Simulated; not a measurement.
Computed results, one entry a study.

```
! title: linear K chain under tension and compression
! method: DFT PBE, plane waves, PAW; relaxation of a chain's period (and 1 further level or step)
! program: unnamed code
! settings of one run: cutoff 420 eV, 1×1×22 k-mesh, Fermi-Dirac occupations, smearing width 0.05 eV, collinear spin, starting moments 0.5 μB
! cost: 11 runs, 11 min in all on 8 threads of Arm Neoverse V2, shared host (the runs of this entry)
! notes: Values taken over the cell’s volume include its vacuum. The program’s warnings: filled band counts differ across k points and seeded moment not kept. The lead’s cell of one atom keeps the chain straight and evenly spaced; a zigzag or dimerised form may lie lower.
! relaxed cell length: 4.226 Å
! conductance at period × 0.88: 1.000 G₀
! conductance at period × 1.0: 1.000 G₀
! conductance at period × 1.13: 1.000 G₀
! conductance at period × 1.3: 1.000 G₀
! absolute moment at period × 0.88: 0 μB
! absolute moment at period × 1.0: 0 μB
! absolute moment at period × 1.3: 0 μB
CELL_PARAMETERS angstrom
12.00000 0.00000 0.00000
0.00000 12.00000 0.00000
0.00000 0.00000 4.22586
ATOMIC_POSITIONS crystal
K 0.50000 0.50000 0.00000
```

[Logs are printed without paths, hosts, clocks, repeated set-up lines and the standing remarks that a program may print on its own settings, such as how far it seeks lower states.]

[Hosts, paths, dates, database ids (printed as entryN), source tags and the programs' standing remarks are cut or masked in the printed files.]
